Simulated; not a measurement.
# Calculated records

**Random rutile alloy of IrO2 and SiO2 (96 atoms): geometry optimisation**

The cell holds 96 atoms: 8 Si, 64 O and 24 Ir. Its edges and angles: a = 8.837 Å, b = 8.837 Å, c = 12.127 Å, α = 90.0°, β = 90.0°, γ = 90.0°. It derives from IrO2 (rutile) and SiO2, repeated 2×2×4. rutile IrO2, 2 x 2 x 4 conventional cells, 8 of 32 Ir sites given to Si at random (x = 0.250), lattice by Vegard's rule (cell 4.418, 4.418, 3.032, 90, 90, 90); every coordinate displaced by a Gaussian of 0.07 A; then relaxed.

| Property | Result |
| --- | --- |
| method | Kohn-Sham DFT, PBE, PAW (set soft_2), plane waves |
| program | unnamed code |
| settings of one run | cutoff 420 eV, 2×2×1 k-mesh, Fermi-Dirac occupations, smearing width 0.025 eV |
| cost | 3 runs, 3 min in all on 8 threads of Intel Xeon Platinum 8259CL at 2.50GHz (Skylake/Cascade Lake), shared host (the runs of this entry) |
| notes | This run has no spin polarisation, although Ir can carry a moment. The host structure and its lattice constant were typed by rule, without a check against the phase diagram. The main run has no spin polarisation, so moments on Ir can’t form in it, and no Hubbard term. No spin–orbit coupling is included, so levels derived from the heavy atoms are approximate. |
| energy change in the relaxation | -287.2 meV/atom |
| r.m.s. displacement | 0.167 Å |
| largest displacement | 0.342 Å |
| free energy per atom | -3414.6171 eV/atom |
| density | 10.28 g/cm³ |
| pressure | 9.718 GPa |
| r.m.s. force component | 0.00527 eV/Å |
| wall time of the 3 DFT runs | 3 min |

Relaxation lowers the energy by 287 meV/atom and moves atoms by 0.17 Å r.m.s.; the r.m.s. force component goes from 2.9 to 0.0053 eV/Å, the pressure goes from 25 to 9.7 GPa. By the final cutoffs 0 of 190 bonded pairs parted and 2 joined. From the first step to the last the energy fell by 27.576 eV, and the largest move was 0.34 Å (O23).

[Hosts, paths, dates, database ids (printed as entryN), source tags and the programs' standing remarks are cut or masked in the printed files.]
